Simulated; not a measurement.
# Sensitivity of the G0W0 gap of BiAs (buckled honeycomb monolayer)

A base run on BiAs (buckled honeycomb monolayer), then changed inputs.

Method: G0W0 on PBEsol, plane waves, PAW; PAW set soft_1.

In doubt: GW ran without a cut-off Coulomb interaction for the vacuum (step 4), so the values of those runs are not to be relied on.

## Step 1: The structure

The cell holds 2 atoms: 1 As and 1 Bi. Its edges and angles: a = 3.930 Å, b = 3.930 Å, c = 26.300 Å, α = 90.0°, β = 90.0°, γ = 120.0°. Vacuum lies along c.

The structure was relaxed with PBEsol. The runs that relaxed it are not among those shown. Spin-orbit coupling is left out unless a step names it. The Coulomb interaction is cut off across the vacuum.

## Step 2: The base run: 3×3×1 mesh, 317 empty bands, screening to 54 eV, PAW set soft_1 files

G0W0 replaces the xc potential by the self-energy, built once from these orbitals. Only a window of levels is corrected, while the sums run over the empty bands that the input names. This step takes PAW set soft_1 files.

input.yaml

```yaml
crystal:
  lattice:
    - [3.9304314177, 0.0, 0.0]
    - [-1.9652157088, 3.4038534556, 0.0]
    - [0.0, 0.0, 26.3]
  atoms:
    - { symbol: As, position: [0.3333333333, 0.6666666667, 0.4706278333] }
    - { symbol: Bi, position: [0.6666666667, 0.3333333333, 0.5293721667] }
  periodic: [true, true, false]
kpoints:
  mp_grid: { grid: [3, 3, 1] }
hamiltonian:
  xc: pbesol
  pseudopotentials: { kind: paw, paw: { folder: soft_1 }, xc_functional: pbe }
scf:
  occupations: { method: fixed }
gw:
  n_empty_bands: 317
  ecut_chi: 54.0
  qp_bands: [v2, c2]
  qp_kpoints: band_edges
  screening: { model: contour_deformation }
```

Started as:

```console
dft run input.yaml --threads 4 --pin off --max-ram 17510MiB --backend cpu --events-out ev --progress --plain --runs-dir out
```

Numbers of over 12 decimals in the logs are rounded to 6 here.

Output:

```text
Engine: dft, x86_64-unknown-linux-gnu
Pseudopotentials: kind: paw
Pseudopotential: As, paw, valence charge 15, recommended cutoff 420 eV (normal), soft_1/As.paw
Pseudopotential: Bi, paw, valence charge 15, recommended cutoff 420 eV (normal), soft_1/Bi.paw
Functional definition: PBEsol
  exchange = pbesol_x
  correlation = pbesol_c
Crystal: 2 atoms, lattice volume = 351.858 Å³
Basis set: ecut = 420 eV, 6951 PW (Γ)
Bands: 19, of which v1, the nominal top of the filled ones, is band 15 counted from 1 (14 counted from 0)
Symmetry: 6 space group operations
Space group: P3m1 (ITA 156), of the structure as read, at distance tolerance 7.1e-5 Å
k-points: 3 of 9 (time reversal used)
Non-local potential: As, projectors of the file, l = 0: 2, l = 1: 2, l = 2: 3, l = 3: 1
Non-local potential: Bi, projectors of the file, l = 0: 2, l = 1: 2, l = 2: 2, l = 3: 1
PAW form: soft (Blöchl's): semilocal exchange-correlation on the pseudo side does not see the compensation charge
PAW frozen core: As, regenerated for the run's functional, and the local potential with it (the file was generated under x = pbe(κ = 0.804, μ = 0.219515), c = pbe(β = 0.066725))
PAW frozen core: Bi, regenerated for the run's functional, and the local potential with it (the file was generated under x = pbe(κ = 0.804, μ = 0.219515), c = pbe(β = 0.066725))
PAW one-centre angular grid: As, 590 points (default); XC on 64 Gauss nodes
PAW one-centre angular grid: Bi, 590 points (default); XC on 64 Gauss nodes
Initial density: superposition of atomic densities (neutral atoms: chi_scale 0, normalization atom)
Initial wavefunctions: pseudopotential atomic-orbital guess
Functional: x = pbesol(κ = 0.804, μ = 0.123457), c = pbesol(β = 0.046)
SCF iter   1: F=—  HF=-17056.978059 eV  |F-HF|=—  |Δ(HF+E_count)|=         —  Δρ=1.22e-2  dr2=2.10e0  ethr=3.10e-3  ⟨swp⟩=7.0  Hψ=289  notcnv=0  defer=4
preconditioner: auto → none  [insulator: Δε(μ)=1.419 eV  Ē_g=9.045 eV  n_scr=14 (ndim 8)  ℏωp=6.3 eV  f_vac=0.769  ε∞_Penn≈1.5]
SCF iter   2: F=—  HF=-17058.986887 eV  |F-HF|=—  |Δ(HF+E_count)|=    2.01e0  Δρ=2.25e-2  dr2=2.34e1  ethr=3.10e-3  ⟨swp⟩=5.0  Hψ=160  notcnv=0  defer=6  recentre
SCF iter   3: F=—  HF=-17056.767197 eV  |F-HF|=—  |Δ(HF+E_count)|=    2.22e0  Δρ=7.80e-3  dr2=6.04e-1  ethr=3.10e-3  ⟨swp⟩=5.0  Hψ=177  notcnv=0  defer=6
SCF iter   4: F=—  HF=-17056.689702 eV  |F-HF|=—  |Δ(HF+E_count)|=   7.75e-2  Δρ=3.79e-3  dr2=4.38e-2  ethr=2.01e-3  ⟨swp⟩=3.0  Hψ=89  notcnv=0  defer=5
SCF iter   5: F=—  HF=-17056.681582 eV  |F-HF|=—  |Δ(HF+E_count)|=   8.12e-3  Δρ=3.78e-4  dr2=2.06e-3  ethr=1.46e-4  ⟨swp⟩=3.3  Hψ=124  notcnv=0  defer=5
SCF iter   6: F=—  HF=-17056.681212 eV  |F-HF|=—  |Δ(HF+E_count)|=   3.70e-4  Δρ=2.69e-4  dr2=1.61e-4  ethr=6.86e-6  ⟨swp⟩=3.7  Hψ=118  notcnv=0  defer=5
[...]
SCF 1 converged in 10 iterations: F = -17056.681189 eV  dr2 = 5.70e-9
[...]
NSCF: frozen V_eff on 3 k-points
G₀W₀ screening: q 1/3
[... further progress lines ...]
NSCF: frozen V_eff on 1 k-points
SCF converged after 10 iterations
Free energy (F): -17056.681189 eV
Harris-Foulkes:  -17056.681189 eV  (|F-HF|=1.16e-9)
Internal energy: -17056.681189 eV  (E = F + TS)
E sigma→0 (E₀):  -17056.681189 eV
Fermi energy:    -4.488670 eV
--- Per-component energies (eV) ---
  E_band       = -759.305937
  E_kinetic    = 352.423651
  E_local      = -37055.122079  (includes V_loc(G=0)·N_el)
  E_nonlocal   = 18.465183
  E_hartree    = 18268.825625
  E_xc         = -219.245953
  E_vxc        = -203.089704  (∫ρ·V_xc dr)
  E_paw        = -12481.087084  (= ΣΔE_a)
  E_vpaw       = -409.640226  (= ΣTr[D̂ρ^β])
  E_aug_tail   = 0.000205  (compensation charges beyond the density's cutoff)
  E_ewald      = 14058.003040
  E_core_change = 1.056224  (= ΣΔE_core)
  E_smearing   = -0.000000  (= −TS)
  E_closure    = -0.000000  (closes the sum)
  Σ components = -17056.681189   (vs F -17056.681189, Δ=0.00e0)
--- Band table (eV) ---
  k-point 0: bands = [... 11 lower, -12.2860, -5.2900, -4.4887, -4.4887, -3.4390, -1.2185, -1.2185, -0.7101]
  k-point 1: bands = [... 11 lower, -12.9090, -7.8120, -5.8183, -5.5611, -3.3121, -1.3119, -0.5437, 0.5654]
  k-point 2: bands = [... 11 lower, -14.3059, -8.2976, -6.6505, -6.4900, -2.9322, -1.1328, -0.5066, 2.3509]
--- G₀W₀: contour deformation, 7 samples at zero and on the imaginary axis and 1 off it, 9 q-points, 317 empty bands' worth ---
  eigenvalues of the whole cell's RPA ε∞ on this k-mesh (on a slab, of 1 + 4πα/V) = 1.1552, 15.2366, 15.2366; static W/v taken at q = 0 is 0.303747
  gw.qp_kpoints: band_edges: 2 of 3 stored k-points solved, in 1 pass; an edge of the gap read off the rows below is read off those points alone
    valence top: of the k-points left out ik 2 came nearest to being solved in a further pass, in band 15 (counted from 1, as in the quasiparticle table): it holds the edge there only if its correction is more favourable than any solved in that band by at least 2.001 eV; those differ by 0.065 eV
    conduction bottom: of the k-points left out ik 2 came nearest to being solved in a further pass, in band 16 (counted from 1, as in the quasiparticle table): it holds the edge there only if its correction is more favourable than any solved in that band by at least 0.380 eV; those differ by 0.162 eV
    ik  band        ε_KS         Σx   Σc(E_QP)       V_xc       Z   E_QP_lin       E_QP  E_QP is
     0    14     -4.4887   -16.2562     1.6935   -14.5831  0.6751    -4.4683    -4.4683  root
     0    15     -4.4887   -16.2562     1.6935   -14.5831  0.6751    -4.4683    -4.4683  root
     0    16     -3.4390    -8.4244    -3.6686   -12.4324  0.6929    -3.0915    -3.0997  root
     0    17     -1.2185    -9.5971    -3.8232   -13.8318  0.7001    -0.7959    -0.8069  root
     1    14     -5.8183   -15.8280     2.0372   -13.7489  0.6570    -5.8604    -5.8603  root
     1    15     -5.5611   -14.5356     1.6190   -12.8721  0.6690    -5.6053    -5.6056  root
     1    16     -3.3121    -7.5294    -3.3837   -11.0903  0.6889    -3.1329    -3.1349  root
     1    17     -1.3119    -7.0251    -3.8256   -11.0657  0.7629    -1.0874    -1.0970  root
```

It took 12 s on 4 threads of Intel Xeon 6975P-C (Granite Rapids), shared host; peak memory 2.2 GiB.

The column dr2 measures how far the density is from self-consistency, as an energy; F and HF (Harris–Foulkes) agree once it is small.

Numbers from this step:

```
bands summed                                 : 332
plane waves in the screening matrix          : 337
q-points in the mesh                         : 9
G0W0 gap on the mesh                         : 1.333 eV
k of the valence top                         : 0, 0, 0
k of the conduction bottom                   : 0, 0.3333, 0
starting gap on the mesh                     : 1.050 eV
Z at the valence top                         : 0.6751
Z at the conduction bottom                   : 0.6889
least direct G0W0 gap on the computed points : 1.369 eV
```

The gap on the mesh goes from 1.05 eV to 1.33 eV, a correction of +0.28 eV, though a band edge has moved to another state.

## Step 3: Variant: taller cell

The cell differs from the one that the last finished run ended in (c 26.300 → 38.300 Å).

input.yaml, the sections that differ from step 2:

```yaml
crystal:
  lattice:
    - [3.9304314177, 0.0, 0.0]
    - [-1.9652157088, 3.4038534556, 0.0]
    - [0.0, 0.0, 38.3]
  atoms:
    - { symbol: As, position: [0.3333333333, 0.6666666667, 0.4798306009] }
    - { symbol: Bi, position: [0.6666666667, 0.3333333333, 0.5201693991] }
  periodic: [true, true, false]
gw:
  n_empty_bands: 461
  ecut_chi: 54.0
  qp_bands: [v2, c2]
  qp_kpoints: band_edges
  screening: { model: contour_deformation }
# kpoints, hamiltonian, scf: as in step 2
```

Output:

```text
[...]
Crystal: 2 atoms, lattice volume = 512.401 Å³
Basis set: ecut = 420 eV, 10149 PW (Γ)
Bands: 19, of which v1, the nominal top of the filled ones, is band 15 counted from 1 (14 counted from 0)
[... 1 set-up line left out ...]
[...]
k-points: 3 of 9 (time reversal used)
[...]
SCF iter   1: F=—  HF=-17056.977388 eV  |F-HF|=—  |Δ(HF+E_count)|=         —  Δρ=1.01e-2  dr2=2.10e0  ethr=3.10e-3  ⟨swp⟩=7.0  Hψ=291  notcnv=0  defer=5
[...]
SCF iter  10: F=-17056.681223 eV  HF=-17056.681223 eV  |F-HF|=3.81e-8  |Δ(HF+E_count)|=   8.47e-8  Δρ=2.20e-6  dr2=4.43e-8  ethr=3.33e-10  ⟨swp⟩=16.0  Hψ=371  notcnv=0
SCF 1 converged in 10 iterations: F = -17056.681223 eV  dr2 = 4.43e-8
[...]
NSCF: frozen V_eff on 3 k-points
G₀W₀ screening: q 1/3
[... further progress lines ...]
[...]
SCF converged after 10 iterations
Free energy (F): -17056.681223 eV
[...]
Internal energy: -17056.681223 eV  (E = F + TS)
E sigma→0 (E₀):  -17056.681223 eV
Fermi energy:    -4.488982 eV
[...]
--- Band table (eV) ---
  k-point 0: bands = [... 11 lower, -12.2863, -5.2902, -4.4890, -4.4890, -3.4393, -1.2188, -1.2188, -0.7328]
  k-point 1: bands = [... 11 lower, -12.9093, -7.8123, -5.8186, -5.5613, -3.3124, -1.3121, -0.5440, 0.5564]
  k-point 2: bands = [... 11 lower, -14.3062, -8.2979, -6.6508, -6.4903, -2.9324, -1.1330, -0.5068, 2.3507]
[...]
0    14     -4.4890   -16.2562     1.6902   -14.5831  0.6750    -4.4718    -4.4718  root
     0    15     -4.4890   -16.2562     1.6902   -14.5831  0.6750    -4.4718    -4.4718  root
     0    16     -3.4393    -8.4245    -3.6709   -12.4325  0.6928    -3.0941    -3.1022  root
     0    17     -1.2188    -9.5971    -3.8255   -13.8319  0.7000    -0.7989    -0.8096  root
     1    14     -5.8186   -15.8280     2.0346   -13.7489  0.6570    -5.8633    -5.8632  root
     1    15     -5.5613   -14.5356     1.6169   -12.8721  0.6689    -5.6076    -5.6079  root
     1    16     -3.3124    -7.5295    -3.3853   -11.0904  0.6889    -3.1347    -3.1367  root
     1    17     -1.3121    -7.0252    -3.8273   -11.0658  0.7633    -1.0894    -1.0989  root
```

Elapsed: 31 s, on 4 threads; peak memory 4.1 GiB; 1.9 min of CPU time.

The G0W0 gap on the mesh is 1.335 eV.

Against the base:

```
        setting  base  variant
    empty bands   317      461
cell height (Å)  26.3     38.3
```

```
                                    quantity  variant   base
                    starting gap on the mesh    1.050  1.050
                        G0W0 gap on the mesh    1.335  1.333
least direct G0W0 gap on the computed points    1.370  1.369
                        Z at the valence top    0.675  0.675
                  Z at the conduction bottom    0.689  0.689
```

## Step 4: Variant: repeated sheets, Coulomb interaction not cut

The cell differs from the one that the last finished run ended in (c 38.300 → 13.600 Å).

input.yaml, the sections that differ from step 3:

```yaml
crystal:
  lattice:
    - [3.9304314177, 0.0, 0.0]
    - [-1.9652157088, 3.4038534556, 0.0]
    - [0.0, 0.0, 13.6]
  atoms:
    - { symbol: As, position: [0.3333333333, 0.6666666667, 0.4431994128] }
    - { symbol: Bi, position: [0.6666666667, 0.3333333333, 0.5568005872] }
  periodic: [true, true, true]
gw:
  n_empty_bands: 163
  ecut_chi: 54.0
  qp_bands: [v2, c2]
  qp_kpoints: band_edges
  screening: { model: contour_deformation }
# kpoints, hamiltonian, scf: as in step 3
```

Output:

```text
[...]
Crystal: 2 atoms, lattice volume = 181.949 Å³
Basis set: ecut = 420 eV, 3621 PW (Γ)
Bands: 19, of which v1, the nominal top of the filled ones, is band 15 counted from 1 (14 counted from 0)
[... 1 set-up line left out ...]
[...]
k-points: 3 of 9 (time reversal used)
[...]
SCF iter   1: F=—  HF=-17056.976484 eV  |F-HF|=—  |Δ(HF+E_count)|=         —  Δρ=1.70e-2  dr2=1.74e0  ethr=3.10e-3  ⟨swp⟩=5.7  Hψ=252  notcnv=0  defer=6
[...]
SCF iter   8: F=-17056.684666 eV  HF=-17056.684666 eV  |F-HF|=1.21e-7  |Δ(HF+E_count)|=   5.39e-7  Δρ=7.32e-6  dr2=5.48e-8  ethr=3.33e-10  ⟨swp⟩=7.7  Hψ=272  notcnv=0
SCF 1 converged in 8 iterations: F = -17056.684666 eV  dr2 = 5.48e-8
[...]
G₀W₀ screening: q 1/3
[... further progress lines ...]
[...]
SCF converged after 8 iterations
Free energy (F): -17056.684666 eV
[...]
Internal energy: -17056.684666 eV  (E = F + TS)
E sigma→0 (E₀):  -17056.684666 eV
Fermi energy:    -0.174227 eV
[...]
--- Band table (eV) ---
  k-point 0: bands = [... 11 lower, -7.9714, -0.9747, -0.1742, -0.1742, 0.8833, 3.0961, 3.0961, 3.8487]
  k-point 1: bands = [... 11 lower, -8.5943, -3.4976, -1.5039, -1.2469, 1.0043, 3.0110, 3.7712, 5.0984]
  k-point 2: bands = [... 11 lower, -9.9905, -3.9832, -2.3395, -2.1731, 1.3833, 3.1863, 3.8163, 6.7039]
[...]
0    14     -0.1742   -16.3293     1.7806   -14.5827  0.6905    -0.1403    -0.1402  root
     0    15     -0.1742   -16.3293     1.7806   -14.5827  0.6905    -0.1403    -0.1402  root
     0    16      0.8833    -8.3569    -3.7194   -12.4642  0.7085     1.2800     1.2712  root
     0    17      3.0961    -9.5568    -3.8358   -13.8318  0.7156     3.5431     3.5354  root
     1    14     -1.5039   -15.9060     2.1232   -13.7487  0.6720    -1.5380    -1.5379  root
     1    15     -1.2469   -14.6888     1.7403   -12.8751  0.6838    -1.3201    -1.3203  root
     1    16      1.0043    -7.4431    -3.4345   -11.0947  0.7046     1.2240     1.2215  root
     1    17      3.0110    -6.9712    -3.8805   -11.1056  0.7773     3.2777     3.2648  root
     2    14     -2.3395   -15.0494     2.2690   -12.7134  0.6408    -2.4066    -2.4065  root
     2    15     -2.1731   -15.0509     2.1623   -12.7775  0.6853    -2.2853    -2.2841  root
     2    16      1.3833    -7.2011    -3.4048   -10.7896  0.7005     1.5687     1.5669  root
     2    17      3.1863    -7.2008    -3.9097   -11.4206  0.9072     3.5299     3.4964  root
```

It took 2.8 s on 4 threads; peak memory 0.89 GiB.

Against the base:

```
        setting               base  variant
    empty bands                317      163
cell height (Å)               26.3     13.6
Coulomb cut-off  across the vacuum     none
```

```
                                    quantity  variant   base
                    starting gap on the mesh    1.058  1.050
                        G0W0 gap on the mesh    1.362  1.333
least direct G0W0 gap on the computed points    1.411  1.369
                        Z at the valence top    0.691  0.675
                  Z at the conduction bottom    0.705  0.689
```

## Step 5: Outcome

```yaml
base: 1.33 eV, 12 s
taller_cell: 1.34 eV, 31 s
repeated_sheets_coulomb_interaction_not_cut: 1.36 eV, 2.8 s
```

In words: Taller cell: the gap moves by +0.002 eV and the time by a factor of 2.5. The variant differs from the base in empty bands and cell height together, so the change can't be laid to one of them. Repeated sheets, Coulomb interaction not cut: the gap moves by +0.03 eV and the time by a factor of 0.23; such settings are too crude to quote. The variant differs from the base in empty bands, cell height and Coulomb cut-off together, so the change can't be laid to one of them. All runs here use a coarse mesh and modest cutoffs; they test settings and are not final values. Mesh or cutoff lie under what a gap needs, so these runs test behaviour and cost; their gaps are not to be quoted. Where an edge is built on 6p states of lead, bismuth or thallium, scalar-relativistic gaps usually stand too wide, by a few tenths to over one eV. The mesh in the plane is coarse for a sheet; gap and any exciton binding can still move on denser ones. The many-body steps are scalar-relativistic: spin-orbit coupling is not in them.

[Paths, hosts, dates, memory and timing lines, banners, echoed tables and standing remarks are left out of the program output.]

[Logs are printed without paths, hosts, clocks, repeated set-up lines and the standing remarks that a program may print on its own settings, such as how far it seeks lower states.]

[Runs of the session that timed out or met a known fault of the program may be left out.]

[Cells called generated may have been cut or substituted from an entry of the Crystallography Open Database or the Materials Project.]

[Hosts, paths, dates, database ids (printed as entryN), source tags and the programs' standing remarks are cut or masked in the printed files.]
